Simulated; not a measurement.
## 1T-HfSSe bilayer, AA: dipole of the cell against applied field, fitted and tested on a withheld row

System: 1T-HfSSe bilayer, AA, 2 Se, 2 Hf and 2 S in the cell. Cell as run: a = 3.668, b = 3.668, c = 27.000 Å, angles 90.0, 90.0, 120.0°, 6 atoms. From the study “1T-HfSSe bilayer (AA) in a perpendicular field”.

Method: plane-wave DFT, PBE-D3(BJ), built-in PAW; response to a field along the normal, atoms held. The program's warnings: xc potential rough in thin density. Semilocal functionals give gaps that are too small, and excitons are not included. The field series itself is without spin-orbit coupling.

Results; the value marked ? is withheld:

| applied field (V/Å) | dipole of the cell (e·Å) |
| --- | --- |
| -0.2 | -0.1292 |
| -0.1 | -0.0649 |
| 0 | -0.0006 |
| 0.1 | 0.0638 |
| 0.2 | 0.1282 |
| 0.35 | ? |

Q: Fit the rows given and predict the dipole of the cell at applied field = 0.35 V/Å.

**Law.** In a weak field the induced dipole is proportional to the field, so the points should lie on a straight line whose intercept is the permanent dipole. In symbols, p = c0 + c1 F, with dipole of the cell in e·Å.

**Fit.** Least squares on 5 rows: the means are -5.5511e-18 for F and -5.4000e-4 for the value; the sums about the means are Sxx = 0.1 and Sxy = 0.06435. So c1 = Sxy/Sxx = 0.6435 and c0 = -5.4000e-4 − c1 × (-5.5511e-18) = -5.4000e-4.

| applied field (V/Å) | computed | fit | computed − fit |
| --- | --- | --- | --- |
| -0.2 | -0.1292 | -0.12924 | 0.00004 |
| -0.1 | -0.0649 | -0.06489 | -0.00001 |
| 0 | -0.0006 | -0.00054 | -0.00006 |
| 0.1 | 0.0638 | 0.06381 | -0.00001 |
| 0.2 | 0.1282 | 0.12816 | 0.00004 |

The slope, 0.643 e Å²/V, is the response of the cell; times 14.40 eV Å it is a polarisability volume α of 9.27 Å³. Over the cell's area of 11.65 Å², 4πα/A = 9.99 Å, which in a slab model is d (1 − 1/ε).

**Prediction.** At applied field = 0.35 V/Å the law predicts 0.22468 e·Å. The computed value is 0.2249 e·Å, 0.00022 above the prediction (0.1 % of it). The row lies beyond the fitted rows, so this is an extrapolation. The miss is 5.7 times the rms residual of the fit, 0.00004.

Measured cost of this study's runs, whether or not they are used above (PBE-D3(BJ), HfSeS, 6 atoms, k-mesh 18×18×1, cutoff 420 eV), all on 4 threads of AMD EPYC 9R14 (Zen 4), shared host:

| run | runs | wall time |
| --- | --- | --- |
| SCF, bands and DOS | 2 | 32 to 40 s each |
| SCF and bands | 4 | 21 to 25 s each |

[Hosts, paths, dates, database ids (printed as entryN), source tags and the programs' standing remarks are cut or masked in the printed files.]

[Maps of the electrostatic potential energy from the program leave out the sawtooth potential of an applied field or a dipole correction, so their vacuum need not be flat; planar profiles and work functions include it.]
